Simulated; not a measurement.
# What other settings do to the phonons of CdF2 monolayer (1T), part 2 of 2

Aim: a phonon run on CdF2 monolayer (1T) at the usual settings, then tests of other inputs against it.

DFT LDA, scalar-relativistic, plane waves, PAW.

So far, highest frequency on the path or at a solved wavevector (cm⁻¹): step 3 (response at finite wavevector) 396.

## (5) Test: coarser exchange-correlation grid

The change under test: coarser exchange-correlation grid. A coarse grid for exchange and correlation breaks translation symmetry slightly, which shows in the acoustic modes. Against the base run the input also has a 2×2×1 q mesh and its own field response in place of the typed tensors.

Input file input.yaml:

```yaml
crystal:
  lattice:
    - [3.4394442632, 0.0, 0.0]
    - [-1.7197221316, 2.9786461068, 0.0]
    - [0.0, 0.0, 27.6]
  atoms:
    - { symbol: Cd, position: [0.0, 0.0, 0.3623188406] }
    - { symbol: F, position: [0.3333333333, 0.6666666667, 0.3975838822] }
    - { symbol: F, position: [0.6666666667, 0.3333333333, 0.327053799] }
  periodic: [true, true, false]
kpoints:
  mp_grid: { grid: [12, 12, 1] }
hamiltonian:
  xc: lda
scf:
  occupations: { method: fixed }
output:
  eigenvalues: true
phonons:
  method: dfpt
  dielectric: true
  qmesh: [2, 2, 1]
  temperatures: { t_max: 1000, t_step: 50 }
  qpath:
    path:
      - [0.0, 0.0, 0.0]
      - [0.5, 0.0, 0.0]
      - [0.33333333, 0.33333333, 0.0]
      - [0.0, 0.0, 0.0]
    npoints: 10
  isolated: true
basis:
  xc_grid: 1
```

Command:

```console
> dft run input.yaml --threads 8 --pin off --max-ram 14336MiB --backend cpu --events-out ev --progress --plain --runs-dir out
```

Numbers of over 12 decimals in the logs are rounded to 6 here.

Output:

```text
[...]
Crystal: 3 atoms, lattice volume = 282.759 Å³
Basis set: ecut = 420 eV, 5529 PW (Γ)
Bands: 21, of which v1, the nominal top of the filled ones, is band 17 counted from 1 (16 counted from 0)
Symmetry: 12 space group operations
k-points: 74 of 144 (irreducible under 1 space group operation, time reversal used)
[...]
SCF iter   1: F=—  HF=-9705.892408 eV  |F-HF|=—  |Δ(HF+E_count)|=         —  Δρ=7.67e-3  dr2=1.25e-1  ethr=1.77e-3  ⟨swp⟩=7.3  Hψ=8146  notcnv=0  defer=129
[...]
SCF iter   9: F=-9705.853283 eV  HF=-9705.853283 eV  |F-HF|=1.82e-12  |Δ(HF+E_count)|=  6.37e-11  Δρ=3.20e-8  dr2=2.40e-12  ethr=1.00e-12  ⟨swp⟩=22.6  Hψ=14418  notcnv=0
SCF 1 converged in 9 iterations: F = -9705.853283 eV  dr2 = 2.40e-12
[...]
SCF converged after 9 iterations
Free energy (F): -9705.853283 eV
[...]
Internal energy: -9705.853283 eV  (E = F + TS)
E sigma→0 (E₀):  -9705.853283 eV
Fermi energy:    -8.880534 eV
[...]
--- Band table (eV; the first three rows and the last of 74) ---
  k-point 0: bands = [... 13 lower, -10.4930, -10.1385, -8.8805, -8.8805, -5.0772, -1.7584 (-1.7584°), -0.0695, 0.1450]
  k-point 1: bands = [... 13 lower, -10.3865, -10.0977, -8.9991, -8.9058, -4.8641, -1.6074 (-1.6074°), 0.0419, 0.2669]
  k-point 2: bands = [... 13 lower, -10.3925, -10.0019, -9.2926, -8.9584, -4.2835, -1.1910 (-1.1910°), 0.3732, 0.6297]
  k-point 73: bands = [... 13 lower, -11.3203, -10.3497, -9.3785, -8.9548, -1.2051, 0.3788, 1.5923, 3.0332]
  ° read free of the cell's end (the report's vacuum.weakly_bound_levels)
[...]
ASR residual: 4.293e-2 → 0.000e0 eV/Å²; symmetrization residual: 8.470e-3 eV/Å²
[...]
ASR residual per site (eV/Å²): 8.11e-3 4.29e-2 7.72e-3
  Γ frequencies (cm⁻¹): 0.00 0.00 0.00 257.98 257.98 295.40 295.40 310.78 325.13
  ε∞ (high-frequency dielectric tensor):
        1.273974    -0.000000     0.000000
        0.000000     1.273974    -0.000000
        0.000000     0.000000     1.085269
[...]
0.601740    -0.000000     0.000000
        0.000000     0.601740    -0.000000
        0.000000     0.000000     0.187280
[...]
Born effective charges Z* (e; rows j = field, columns β = displacement):
    site 0:
         2.54639   -0.00000   -0.00000
         0.00000    2.54639   -0.00000
        -0.00000    0.00000    0.71511
    site 1:
        -1.27319   -0.00000    0.00000
        -0.00000   -1.27319   -0.00000
        -0.00000   -0.00000   -0.35755
    site 2:
        -1.27319    0.00000    0.00000
         0.00000   -1.27319    0.00000
         0.00000    0.00000   -0.35755
  Z* charge neutrality: 1.631e-4 e pre-enforcement
[...]
optical modes at Γ without the LO–TO term, one row a degenerate level:
      ω (cm⁻¹)  modes    IR ((D/Å)²/amu)
        257.98      2             0.0000
        295.40      2            10.5354
        310.78      1             0.0000
        325.13      1             0.4154
--- Phonons (arbitrary-q DFPT): 2 irreducible q on the 2×2×1 mesh ---
[...]
interpolated dispersion: 31 rows × 9 modes
[...]
zero-point energy: 0.127411 eV/cell   skipped modes (ω ≤ 0): 23, of them read as no rigid motion or as one in doubt: 20 (3.719e-1 modes/cell left out, lowest -25.11 cm⁻¹)   left out of the sums: 4.20e-2 of the cell's modes: C_V's classical limit lies that fraction below 3 k_B per atom; for a crystal, a wire or a layer, F and S can be off by more, and a phonons.interpolated_qmesh denser along its periods is the remedy for the sampling
```

It took 1.9 min on 8 threads of Intel Xeon Platinum 8488C (Sapphire Rapids), shared host; peak memory 1.9 GiB; 10 min of CPU time.

Numbers from this step:

| Quantity | Value |
| --- | --- |
| sum-rule residual before enforcement | 0.04293 eV/Å² |
| miss of the charge sum rule | 1.63e-4 e |
| lowest frequency on the path | -25.22 cm⁻¹ |
| highest frequency on the path or at a solved wavevector | 389.1 cm⁻¹ |
| lowest mode on the q mesh (acoustic modes at Γ apart) | 47.25 cm⁻¹ |

Frequencies (cm⁻¹) solved at each irreducible wavevector; negative means imaginary. Frequencies by wavevector, by row:

| q in reciprocal lattice units | star | mode 1 | mode 2 | mode 3 | mode 4 | mode 5 | mode 6 | mode 7 | mode 8 | mode 9 |
| --- | --- | --- | --- | --- | --- | --- | --- | --- | --- | --- |
| 0 0 0 | 1 | 0 | 0 | 0 | 258 | 258 | 295.4 | 295.4 | 310.8 | 325.1 |
| 0 -0.5 0 | 3 | 47.2 | 93.3 | 159.2 | 220.5 | 241.3 | 283.9 | 340.8 | 341.5 | 389.1 |

Without the LO-TO term. Patterns of degenerate modes are one choice out of their space. The modes at Γ (shares of kinetic energy by element, %):

```
mode  frequency (cm⁻¹)  symmetry  Cd %  F %
   1               0.0  acoustic    75   25
   2               0.0  acoustic    75   25
   3               0.0  acoustic    75   25
   4             258.0        Eg     0  100
   5             258.0        Eg     0  100
   6             295.4        Eu    25   75
   7             295.4        Eu    25   75
   8             310.8       A1g     0  100
   9             325.1       A2u    25   75
```

With coarser exchange-correlation grid the modes at Γ move by less than 0.1 cm⁻¹.

## (6) Test: listed wavevectors

The change under test: listed wavevectors. Wavevectors can be solved one by one, with no interpolation. Against the base run the input also has no typed dielectric and Born tensors.

input.yaml, the sections that differ from step 5:

```yaml
phonons:
  method: dfpt
  qpoints: [[0.5, 0, 0], [0.5, 0.5, 0], [0.25, 0, 0]]
# crystal, kpoints, hamiltonian, scf, output: as in step 5
# basis: removed
```

Output:

```text
[...]
Crystal: 3 atoms, lattice volume = 282.759 Å³
Basis set: ecut = 420 eV, 5529 PW (Γ), exchange–correlation on 48×48×384 points (8 copies of the dense FFT grid, shifted against one another)
Bands: 21, of which v1, the nominal top of the filled ones, is band 17 counted from 1 (16 counted from 0)
Symmetry: 12 space group operations
k-points: 19 of 144 (irreducible under 6 space group operations, time reversal used)
[...]
SCF iter   1: F=—  HF=-9705.892381 eV  |F-HF|=—  |Δ(HF+E_count)|=         —  Δρ=7.67e-3  dr2=1.25e-1  ethr=1.77e-3  ⟨swp⟩=7.1  Hψ=2076  notcnv=0  defer=32
[...]
SCF iter   9: F=-9705.853155 eV  HF=-9705.853155 eV  |F-HF|=0.00e0  |Δ(HF+E_count)|=  9.09e-12  Δρ=3.45e-8  dr2=2.38e-12  ethr=1.00e-12  ⟨swp⟩=20.1  Hψ=3863  notcnv=0
SCF 1 converged in 9 iterations: F = -9705.853155 eV  dr2 = 2.38e-12
[...]
SCF converged after 9 iterations
Free energy (F): -9705.853155 eV
[...]
Internal energy: -9705.853155 eV  (E = F + TS)
E sigma→0 (E₀):  -9705.853155 eV
Fermi energy:    -8.880603 eV
[...]
--- Band table (eV; the first three rows and the last of 19) ---
  k-point 0: bands = [... 13 lower, -10.4930, -10.1386, -8.8806, -8.8806, -5.0773, -1.7594 (-1.7594°), -0.0522, 0.1816]
  k-point 1: bands = [... 13 lower, -10.3865, -10.0978, -8.9991, -8.9059, -4.8642, -1.6084 (-1.6084°), 0.0587, 0.3038]
  k-point 2: bands = [... 13 lower, -10.3925, -10.0020, -9.2927, -8.9585, -4.2837, -1.1921 (-1.1920°), 0.3883, 0.6675]
  k-point 18: bands = [... 13 lower, -10.9802, -10.8719, -9.3287, -9.3287, -0.7423, 2.0565, 2.2518, 2.2518]
  ° read free of the cell's end (the report's vacuum.weakly_bound_levels)
[...]
ASR residual: 6.086e-5 → 0.000e0 eV/Å²; symmetrization residual: 3.684e-5 eV/Å²
[...]
ASR residual per site (eV/Å²): 6.09e-5 2.85e-5 3.61e-5
  Γ frequencies (cm⁻¹): 0.00 0.00 0.00 257.98 257.98 295.40 295.40 310.76 325.13
  non-analytic LO–TO correction: not included (Born effective charges unavailable; polar crystals: no LO–TO splitting at Γ)
--- Phonons (arbitrary-q DFPT): 3 explicit q-points ---
  q = [0.5, 0, 0] (6 solved perturbations in 351 linear systems a pass and spin channel, the states on 74 of 144 k-point pairs; hermiticity 4.90e-6, symmetrization 1.26e-6, taken by the last average 3.01e-7): 47.22 93.27 159.20 220.54 241.29 283.88 340.83 341.53 389.01
[...]
```

The job ended after 4.4 min (8 threads; peak memory 2.1 GiB).

This step gave:

| Item | Value |
| --- | --- |
| sum-rule residual before enforcement | 6.09e-5 eV/Å² |

Frequencies (cm⁻¹) solved at each listed wavevector; negative means imaginary. Points related by symmetry give equal rows. Frequencies by wavevector, by row:

| q in reciprocal lattice units | mode 1 | mode 2 | mode 3 | mode 4 | mode 5 | mode 6 | mode 7 | mode 8 | mode 9 |
| --- | --- | --- | --- | --- | --- | --- | --- | --- | --- |
| 0.5 0 0 | 47.2 | 93.3 | 159.2 | 220.5 | 241.3 | 283.9 | 340.8 | 341.5 | 389 |
| 0.5 0.5 0 | 47.2 | 93.3 | 159.2 | 220.5 | 241.3 | 283.9 | 340.8 | 341.5 | 389 |
| 0.25 0 0 | 25.5 | 64.4 | 112.3 | 235.2 | 265.8 | 285.4 | 317.1 | 323.6 | 395.6 |

Without the LO-TO term. Patterns of degenerate modes are one choice out of their space. Modes at Γ, with each element's share of the kinetic energy:

(Unchanged from step 5.)

Solved one by one, the lowest modes are 47.2 cm⁻¹ at q = (0.5, 0, 0), 47.2 cm⁻¹ at q = (0.5, 0.5, 0) and 25.5 cm⁻¹ at q = (0.25, 0, 0).

## (7) What came out

- highest optical mode at the zone centre (no LO-TO term), base: 325 cm⁻¹
- lowest optical zone-centre mode, base: 258 cm⁻¹
- highest optical mode at the zone centre (no LO-TO term), coarser exchange-correlation grid: 325 cm⁻¹
- lowest optical zone-centre mode, coarser exchange-correlation grid: 258 cm⁻¹
- highest optical mode at the zone centre (no LO-TO term), listed wavevectors: 325 cm⁻¹
- lowest optical zone-centre mode, listed wavevectors: 258 cm⁻¹

In words: With a supercell key the run was refused at the start: a supercell asked of linear response. With coarser exchange-correlation grid the modes at Γ move by less than 0.1 cm⁻¹. Solved one by one, the lowest modes are 47.2 cm⁻¹ at q = (0.5, 0, 0), 47.2 cm⁻¹ at q = (0.5, 0.5, 0) and 25.5 cm⁻¹ at q = (0.25, 0, 0). In a sheet or slab the interpolated bending branch near Γ is rough, since the rotational sum rule isn't imposed. Dielectric tensors refer to the cell with its vacuum. The starting cell was built on a prototype and not taken from a measurement. These are harmonic frequencies at zero temperature: anharmonic shifts, linewidths and thermal expansion are left out.

[Logs are printed without paths, hosts, clocks, repeated set-up lines and the standing remarks that a program may print on its own settings, such as how far it seeks lower states.]

[Hosts, paths, dates, database ids (printed as entryN), source tags and the programs' standing remarks are cut or masked in the printed files.]
